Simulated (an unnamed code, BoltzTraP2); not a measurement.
# Band extrema and thermoelectric coefficients of TlAgCl2 (invented, alpha-NaFeO2 type)

Wanted: the gap, valleys, effective masses and constant-relaxation-time transport of TlAgCl2 (invented, alpha-NaFeO2 type).

Calculated with the unnamed code; DFT PBEsol, scalar-relativistic, plane waves, PAW.

### 1. Starting point

It takes space group R-3m (No. 166, trigonal). Conventional cell: a = 4.434 Å, b = 4.434 Å, c = 21.720 Å, α = 90.00°, β = 90.00°, γ = 120.00°. Nearest to Ag lie 6 Cl at 3.13 to 3.14 Å. Tl has 6 Cl at 3.13 to 3.14 Å nearest. Nearest to Cl lie 3 Ag at 3.13 to 3.14 Å and 3 Tl at 3.13 to 3.14 Å. Farther neighbours and most contacts between anions are not listed.

### 2. A first look on a coarse mesh

A cheap first run: it tells metal from semiconductor and sets the mesh and the occupations of what follows.

File input.yaml:

```yaml
crystal:
  lattice:
    - [2.21678, 1.279858, 7.239972]
    - [-2.21678, 1.279858, 7.239972]
    - [0.0, -2.559717, 7.239972]
  atoms:
    - { symbol: Ag, position: [1.0, 0.0, 0.0] }
    - { symbol: Tl, position: [0.5, 0.5, 0.5] }
    - { symbol: Cl, position: [0.25, 0.25, 0.25] }
    - { symbol: Cl, position: [0.75, 0.75, 0.75] }
kpoints:
  mp_grid: { grid: [6, 6, 6] }
hamiltonian:
  xc: pbesol
scf:
  occupations: { method: gaussian, width: 0.1 }
output:
  forces: true
  stress: true
  eigenvalues: true
```

Started as:

```sh
dft run input.yaml --threads 2 --pin off --max-ram 5120MiB --backend cpu --events-out ev --progress --plain --runs-dir out
```

Numbers of over 12 decimals in the logs are rounded to 6 here.

The program printed:

```text
basis.fft_grid_basis auto: the FFT boxes are laid along the combinations [[1, 0, -1], [0, 1, -1], [0, 0, 1]] of the cell's own vectors, 4.434, 4.434 and 7.679 Å long. The dense box has 30×30×54 points. Along the cell's own vectors, as sized, it would have 54×54×54, 3.24 times as many. Of the 12 symmetry operations that the crystal satisfies within crystal.symmetry.tolerance (time reversal apart; of a slab, those that [...]
Engine: dft, x86_64-unknown-linux-gnu
Pseudopotentials: kind: paw
Pseudopotential: Ag, paw, valence charge 19, recommended cutoff 420 eV (normal), Ag.paw
Pseudopotential: Tl, paw, valence charge 13, recommended cutoff 420 eV (normal), Tl.paw
Pseudopotential: Cl, paw, valence charge 7, recommended cutoff 420 eV (normal), Cl.paw
Functional definition: PBEsol
  exchange = pbesol_x
  correlation = pbesol_c
Crystal: 4 atoms, lattice volume = 123.246 Å³
Basis set: ecut = 420 eV, 2437 PW (Γ), FFT grids on a1−a3, a2−a3, a3, exchange–correlation on 60×60×108 points (8 copies of the dense FFT grid, shifted against one another)
Bands: 28, of which v1, the nominal top of the filled ones, is band 23 counted from 1 (22 counted from 0)
Symmetry: 12 space group operations
Space group: R-3m (ITA 166), of the structure as read, at distance tolerance 5.0e-5 Å
k-points: 32 of 216
Non-local potential: Ag, projectors of the file, l = 0: 3, l = 1: 2, l = 2: 2, l = 3: 1
Non-local potential: Tl, projectors of the file, l = 0: 2, l = 1: 2, l = 2: 2, l = 3: 1
Non-local potential: Cl, projectors of the file, l = 0: 2, l = 1: 2, l = 2: 2
PAW form: soft (Blöchl's): semilocal exchange-correlation on the pseudo side does not see the compensation charge
PAW frozen core: Ag, regenerated for the run's functional, and the local potential with it (the file was generated under x = pbe(κ = 0.804, μ = 0.219515), c = pbe(β = 0.066725))
PAW frozen core: Tl, regenerated for the run's functional, and the local potential with it (the file was generated under x = pbe(κ = 0.804, μ = 0.219515), c = pbe(β = 0.066725))
PAW frozen core: Cl, regenerated for the run's functional, and the local potential with it (the file was generated under x = pbe(κ = 0.804, μ = 0.219515), c = pbe(β = 0.066725))
PAW one-centre angular grid: Ag, 590 points (default); XC on 64 Gauss nodes
PAW one-centre angular grid: Tl, 590 points (default); XC on 64 Gauss nodes
PAW one-centre angular grid: Cl, 110 points (default); XC on 64 Gauss nodes
Initial density: superposition of atomic densities (neutral atoms: chi_scale 0, normalization atom), corrected by the library's trained network
Initial wavefunctions: pseudopotential atomic-orbital guess
Functional: x = pbesol(κ = 0.804, μ = 0.123457), c = pbesol(β = 0.046)
SCF iter   1: F=—  HF=-20941.385547 eV  |F-HF|=—  |Δ(HF+E_count)|=         —  Δρ=5.00e-3  dr2=4.75e-2  ethr=1.77e-3  ⟨swp⟩=5.8  Hψ=3404  notcnv=0
preconditioner: auto → Resta (q_TF=auto, 2.315 Å⁻¹)  ε∞=5.1  [insulator: Δε(μ)=1.750 eV  Ē_g=10.126 eV  σ=0.100 eV  W_gap=1.00  n_scr=28 (ndim 8)  ℏωp=20.6 eV  f_vac=0.083  D(μ)=0.00/eV (n_scr^D=0)  ε∞_Penn≈5.1]
SCF iter   2: F=—  HF=-20941.374057 eV  |F-HF|=—  |Δ(HF+E_count)|=   1.15e-2  Δρ=1.61e-3  dr2=5.36e-3  ethr=1.03e-4  ⟨swp⟩=2.3  Hψ=1704  notcnv=0
SCF iter   3: F=—  HF=-20941.372841 eV  |F-HF|=—  |Δ(HF+E_count)|=   1.22e-3  Δρ=5.51e-4  dr2=3.85e-4  ethr=1.16e-5  ⟨swp⟩=2.1  Hψ=1200  notcnv=0
automatic band count: iteration 3 solves 27 bands in place of 28: the levels show a gap, and the empty bands left out lie too high to hold charge; the band table lists the bands solved (type scf.n_extra_bands for more)
SCF iter   4: F=—  HF=-20941.372909 eV  |F-HF|=—  |Δ(HF+E_count)|=   6.80e-5  Δρ=2.18e-4  dr2=7.19e-5  ethr=8.38e-7  ⟨swp⟩=2.1  Hψ=1227  notcnv=0
SCF iter   5: F=—  HF=-20941.372946 eV  |F-HF|=—  |Δ(HF+E_count)|=   3.71e-5  Δρ=5.65e-5  dr2=4.54e-6  ethr=1.56e-7  ⟨swp⟩=2.0  Hψ=1277  notcnv=0
SCF iter   6: F=—  HF=-20941.372958 eV  |F-HF|=—  |Δ(HF+E_count)|=   1.15e-5  Δρ=1.38e-5  dr2=3.10e-7  ethr=9.86e-9  ⟨swp⟩=2.0  Hψ=1472  notcnv=0
SCF iter   7: F=-20941.372959 eV  HF=-20941.372959 eV  |F-HF|=3.72e-8  |Δ(HF+E_count)|=   8.17e-7  Δρ=3.56e-6  dr2=2.07e-8  ethr=2.17e-10  ⟨swp⟩=5.6  Hψ=3629  notcnv=0
SCF 1 converged in 7 iterations: F = -20941.372959 eV  dr2 = 2.07e-8
  greatest PAW one-centre occupation: 1.001 electrons in one spin orbital (limit 2), on the Ag atom at site 0 (counted from 0), in its partial waves of l = 0
SCF converged after 7 iterations
Free energy (F): -20941.372959 eV
Harris-Foulkes:  -20941.372959 eV  (|F-HF|=3.72e-8)
Internal energy: -20941.372959 eV  (E = F + TS)
E sigma→0 (E₀):  -20941.372959 eV
Fermi energy:    4.530721 eV
--- Per-component energies (eV) ---
  E_band       = -522.358886
  E_kinetic    = 1176.317037
  E_local      = -5167.385493  (includes V_loc(G=0)·N_el)
  E_nonlocal   = 465.322518
  E_hartree    = 2148.611757
  E_xc         = -619.172961
  E_vxc        = -611.789592  (∫ρ·V_xc dr)
  E_paw        = -15137.346070  (= ΣΔE_a)
  E_vpaw       = -682.053659  (= ΣTr[D̂ρ^β])
  E_aug_tail   = 0.000514  (compensation charges beyond the density's cutoff)
  E_ewald      = -3808.238128
  E_core_change = 0.517868  (= ΣΔE_core)
  E_smearing   = -0.000000  (= −TS)
  E_closure    = -0.000000  (closes the sum)
  Σ components = -20941.372959   (vs F -20941.372959, Δ=0.00e0)
--- Forces (eV/Å), atoms counted from 1 ---
  atom   1  Ag     0.00000000    -0.00000000     0.00000000
  atom   2  Tl     0.00000000     0.00000000    -0.00000000
  atom   3  Cl     0.00000000    -0.00000002     0.79991988
  atom   4  Cl     0.00000000     0.00000002    -0.79991988
  max |Σ_I F_I| component: 1.11e-16 eV/Å
--- Stress (GPa, compression-positive) ---
       -3.619132       0.000000       0.000000
        0.000000      -3.619132       0.000000
        0.000000       0.000000      -3.745876
  P = ⅓ Tr σ = -3.6614 GPa (-36.614 kbar)
--- Band table (eV; the first three rows and the last of 32) ---
  k-point 0: bands = [... 19 lower, 2.1092, 2.2661, 2.8671, 2.8671, 6.6418, 6.9901, 9.4752, 9.4752]
  k-point 1: bands = [... 19 lower, 2.1778, 2.4673, 2.7817, 3.2036, 6.3057, 7.5847, 9.4329, 9.6028]
  k-point 2: bands = [... 19 lower, 2.1586, 2.4027, 2.6521, 3.5112, 6.4128, 8.4304, 8.6396, 9.7061]
  k-point 31: bands = [... 19 lower, 2.2219, 2.7741, 2.7741, 3.2634, 5.4327, 9.2765, 9.8137, 9.8290]
```

It took 2.5 s on 2 threads of Intel Xeon Platinum 8488C (Sapphire Rapids), shared host; peak memory 0.49 GiB; 4.7 s of CPU time.

This step gave:

```yaml
free_energy: -20941.3730 eV
pressure: -3.661 GPa
energy_per_atom: -5235.3432 eV
volume_per_atom: 30.81 Å³
vbm_k: 0, 0.1667, -0.3333
cbm_k: -0.5, -0.5, -0.5
gap_on_the_ground_state_mesh: 1.818 eV
direct_gap_on_the_ground_state_mesh: 2.169 eV
```

Force by atom:

```tsv
atom	x (eV/Å)	y (eV/Å)	z (eV/Å)	size
Ag1	0.000	0.000	0.000	0.000
Tl2	0.000	0.000	0.000	0.000
Cl3	0.000	0.000	0.800	0.800
Cl4	0.000	0.000	-0.800	0.800
```

The cell starts stretched (-3.7 GPa), and the mesh shows a gap of 1.82 eV.

### 3. Rough relaxation

The start is far from rest, so a rough relaxation on the coarse mesh comes first.

input.yaml: that of step 2 with these lines changed.

```diff
@@ -20 +20,6 @@
   eigenvalues: true
+relax:
+  adjacent_minimum: "off"
+  f_tol: 0.05
+  max_steps: 80
+  cell: { stress_tol: 0.5 }
```

The program printed:

```text
[...]
Crystal: 4 atoms, lattice volume = 123.246 Å³
Basis set: ecut = 420 eV, 2437 PW (Γ), FFT grids on a1−a3, a2−a3, a3, exchange–correlation on 60×60×108 points (8 copies of the dense FFT grid, shifted against one another)
Bands: 28, of which v1, the nominal top of the filled ones, is band 23 counted from 1 (22 counted from 0)
Symmetry: 12 space group operations
[...]
k-points: 32 of 216
[...]
SCF iter   1: F=—  HF=-20941.385547 eV  |F-HF|=—  |Δ(HF+E_count)|=         —  Δρ=5.00e-3  dr2=4.75e-2  ethr=1.77e-3  ⟨swp⟩=5.8  Hψ=3404  notcnv=0
[...]
SCF iter   7: F=-20941.372959 eV  HF=-20941.372959 eV  |F-HF|=3.72e-8  |Δ(HF+E_count)|=   8.19e-7  Δρ=3.56e-6  dr2=2.07e-8  ethr=2.17e-10  ⟨swp⟩=8.2  Hψ=4153  notcnv=0
SCF 1 converged in 7 iterations: F = -20941.372959 eV  dr2 = 2.07e-8
[...]
relax step   1: F+E_penalty+E_count = -20941.37295883 eV  Δ(F+E_penalty+E_count) = +0.000e0 eV  max|allowed force component| = 7.999e-1 eV/Å  Δτ_max = 0.0000 Å  P = -3.661 GPa  Ω = 123.246 Å³  (7 SCF iters, dr2 threshold 1.00e-7 eV, accepted)
Crystal: 4 atoms, lattice volume = 113.048 Å³
Basis set: ecut = 420 eV, 2171 PW (Γ), FFT grids on a1−a3, a2−a3, a3, exchange–correlation on 60×60×108 points (8 copies of the dense FFT grid, shifted against one another)
[...]
iter 1 solved again at ethr=2.72e-4 eV; its pass at ethr=3.10e-3 eV (dr2=1.25e-1 eV) is discarded
[...]
SCF iter   7: F=-20941.850855 eV  HF=-20941.850855 eV  |F-HF|=1.23e-7  |Δ(HF+E_count)|=   1.33e-6  Δρ=6.07e-6  dr2=6.45e-8  ethr=8.70e-10  ⟨swp⟩=5.8  Hψ=3773  notcnv=0
SCF 2 converged in 7 iterations: F = -20941.850855 eV  dr2 = 6.45e-8
relax step   2: F+E_penalty+E_count = -20941.85085528 eV  Δ(F+E_penalty+E_count) = -4.779e-1 eV  max|allowed force component| = 4.806e-1 eV/Å  Δτ_max = 0.1950 Å  P = -3.202 GPa  Ω = 113.048 Å³  energy of the carried Pulay correction = +1.063e-3 eV  (7 SCF iters, dr2 threshold 4.00e-7 eV, accepted)
Crystal: 4 atoms, lattice volume = 99.151 Å³
Basis set: ecut = 420 eV, 1925 PW (Γ), FFT grids on a1−a3, a2−a3, a3, exchange–correlation on 60×60×108 points (8 copies of the dense FFT grid, shifted against one another)
[...]
SCF iter   7: F=-20942.087317 eV  HF=-20942.087317 eV  |F-HF|=1.13e-7  |Δ(HF+E_count)|=   1.90e-6  Δρ=8.45e-6  dr2=9.31e-8  ethr=8.70e-10  ⟨swp⟩=8.4  Hψ=4266  notcnv=0
SCF 3 converged in 7 iterations: F = -20942.087317 eV  dr2 = 9.31e-8
relax step   3: F+E_penalty+E_count = -20942.08731742 eV  Δ(F+E_penalty+E_count) = -2.365e-1 eV  max|allowed force component| = 1.807e-1 eV/Å  Δτ_max = 0.1956 Å  P = +0.303 GPa  Ω = 99.151 Å³  energy of the carried Pulay correction = +2.669e-3 eV  (7 SCF iters, dr2 threshold 4.00e-7 eV, accepted)
[...]
relax step   4: F+E_penalty+E_count = -20942.09367872 eV  Δ(F+E_penalty+E_count) = -6.361e-3 eV  max|allowed force component| = 3.594e-2 eV/Å  Δτ_max = 0.0481 Å  P = -0.264 GPa  Ω = 100.426 Å³  energy of the carried Pulay correction = +2.513e-3 eV  (6 SCF iters, dr2 threshold 4.00e-7 eV, accepted)
Basis set: ecut = 420 eV, 1925 PW (Γ), FFT grids on a1−a3, a2−a3, a3, exchange–correlation on 60×60×100 points (8 copies of the dense FFT grid, shifted against one another)
[...]
SCF iter   4: F=-20942.091508 eV  HF=-20942.091508 eV  |F-HF|=3.15e-9  |Δ(HF+E_count)|=   2.08e-7  Δρ=2.54e-6  dr2=3.14e-9  ethr=8.70e-12  ⟨swp⟩=4.2  Hψ=4556  notcnv=0
SCF 5 converged in 4 iterations: F = -20942.091508 eV  dr2 = 3.14e-9
relax step   5: F+E_penalty+E_count = -20942.09150765 eV  Δ(F+E_penalty+E_count) = +2.171e-3 eV  max|allowed force component| = 3.585e-2 eV/Å  Δτ_max = 0.0000 Å  P = -0.274 GPa  Ω = 100.426 Å³  stress off target by 3.55e-1 GPa  SCF on the basis re-selected at this cell (its energy is not comparable with the rows above)  (4 SCF iters)
basis re-selected at this cell: Δ(F+E_penalty+E_count) = +2.171e-3 eV, ΔP = -0.010 GPa vs the last step (what re-selecting the basis moved, of the pressure what is left beyond the Pulay correction that the steps carried, after the strain that the cell walked since its last selection, with what the two solves' SCF thresholds leave and, on support functions, any second-order correction that the steps lacked; it is no measure of the basis error at this ecutwfc). The dense FFT grid was sized anew with the basis: this SCF ran on 30×30×50 points, the steps before it on 30×30×54, so part of this shift can come from that change (see relax.cell in the input reference). [rest of the remark cut]
SCF converged after 4 iterations
Free energy (F): -20942.091508 eV
[...]
Internal energy: -20942.091508 eV  (E = F + TS)
E sigma→0 (E₀):  -20942.091508 eV
Fermi energy:    7.384927 eV
[...]
--- Forces (eV/Å), atoms counted from 1 ---
  atom   1  Ag     0.00000000     0.00000000     0.00000000
  atom   2  Tl     0.00000000    -0.00000000     0.00000000
  atom   3  Cl     0.00000000    -0.00000000     0.03584902
  atom   4  Cl    -0.00000000     0.00000000    -0.03584902
  max |Σ_I F_I| component: 6.94e-18 eV/Å
--- Stress (GPa, compression-positive) ---
       -0.354793      -0.000000       0.000000
       -0.000000      -0.354793      -0.000000
        0.000000      -0.000000      -0.112739
  P = ⅓ Tr σ = -0.2741 GPa (-2.741 kbar)
--- Band table (eV; the first three rows and the last of 32) ---
  k-point 0: bands = [... 19 lower, 4.3173, 4.8701, 6.0836, 6.0836, 9.4902, 10.5321, 12.1650, 12.1650, ... 1 higher]
  k-point 1: bands = [... 19 lower, 4.6186, 5.1030, 5.9067, 5.9598, 9.9614, 10.1357, 12.0227, 12.2481, ... 1 higher]
  k-point 2: bands = [... 19 lower, 4.6268, 4.8608, 5.8335, 6.1482, 9.4945, 10.3520, 11.6259, 12.1026, ... 1 higher]
  k-point 31: bands = [... 19 lower, 4.7392, 5.8032, 5.9990, 5.9990, 8.3397, 11.8646, 12.8068, 12.8068, ... 1 higher]
--- Relaxed structure (4 steps of the walk, 4 accepted, 1 SCFs on fresh bases) ---
  F+E_penalty+E_count = -20942.09150765 eV   max|allowed force component| = 3.585e-2 eV/Å   (the final SCF, on the basis selected at the relaxed cell)
  cell:  # Å, volume = 100.4259 Å³
    - [2.061662, 1.190301, 6.820558]
    - [-2.061662, 1.190301, 6.820558]
    - [0, -2.380603, 6.820558]
  atoms:
    - { symbol: Ag, position: [1.0, 0.0, 5.551115123125783e-17] }
    - { symbol: Tl, position: [0.5, 0.5, 0.500000] }
    - { symbol: Cl, position: [0.265771, 0.265771, 0.265771] }
    - { symbol: Cl, position: [0.734229, 0.734229, 0.734229] }
```

Wall time 13 s (2 threads); peak memory 0.51 GiB.

Step by step:

```tsv
step	energy less that of the first step (eV)	largest force component (eV/Å)	pressure (GPa)	volume (Å³)
1	0.0000	0.7999	-3.66	123.25
2	-0.4779	0.4806	-3.20	113.05
3	-0.7144	0.1807	0.30	99.15
4	-0.7207	0.0359	-0.26	100.43
5*	-0.7185	0.0358	-0.27	100.43
```

Relaxation steps marked * repeat the geometry before them on a plane-wave basis chosen anew for their cell, so energy and pressure can jump there.

The run keeps the 12 symmetry operations that it works with, so distortions that break them were not tested.

```tsv
conventional cell, symmetrised	before	after	change
a (Å)	4.434	4.123	-7.0 %
b (Å)	4.434	4.123	-7.0 %
c (Å)	21.720	20.462	-5.8 %
volume (Å³/atom)	30.81	25.11	-18.5 %
```

The atoms that moved most (Å, as changes of fractional coordinates times the final cell):

```tsv
atom	dx	dy	dz	length
Cl3	0.000	0.000	0.323	0.323
Cl4	0.000	0.000	-0.323	0.323
```

The relaxed structure:

```xyz
4
Lattice="2.0617 1.1903 6.8206 -2.0617 1.1903 6.8206 0.0000 -2.3806 6.8206" Properties=species:S:1:pos:R:3 pbc="T T T"
Ag    2.0617    1.1903    6.8206
Tl    0.0000    0.0000   10.2308
Cl    0.0000    0.0000    5.4381
Cl    0.0000    0.0000   15.0236
```

This step gave:

```yaml
free_energy: -20942.0915 eV
pressure: -0.2741 GPa
energy_per_atom: -5235.5229 eV
volume_per_atom: 25.11 Å³
vbm_k: 0.3333, 0.3333, -0.5
gap_on_the_ground_state_mesh: 1.919 eV
direct_gap_on_the_ground_state_mesh: 2.341 eV
```

The relaxation ends with a largest force component of 0.036 eV/Å and a pressure of -0.27 GPa.

(Part 1 of 3 ends here.)

[Launcher and loader lines and one remark on files are left out of these logs.]

[Logs are printed without paths, hosts, clocks, repeated set-up lines and the standing remarks that a program may print on its own settings, such as how far it seeks lower states.]

[Hosts, paths, dates, database ids (printed as entryN), source tags and the programs' standing remarks are cut or masked in the printed files.]
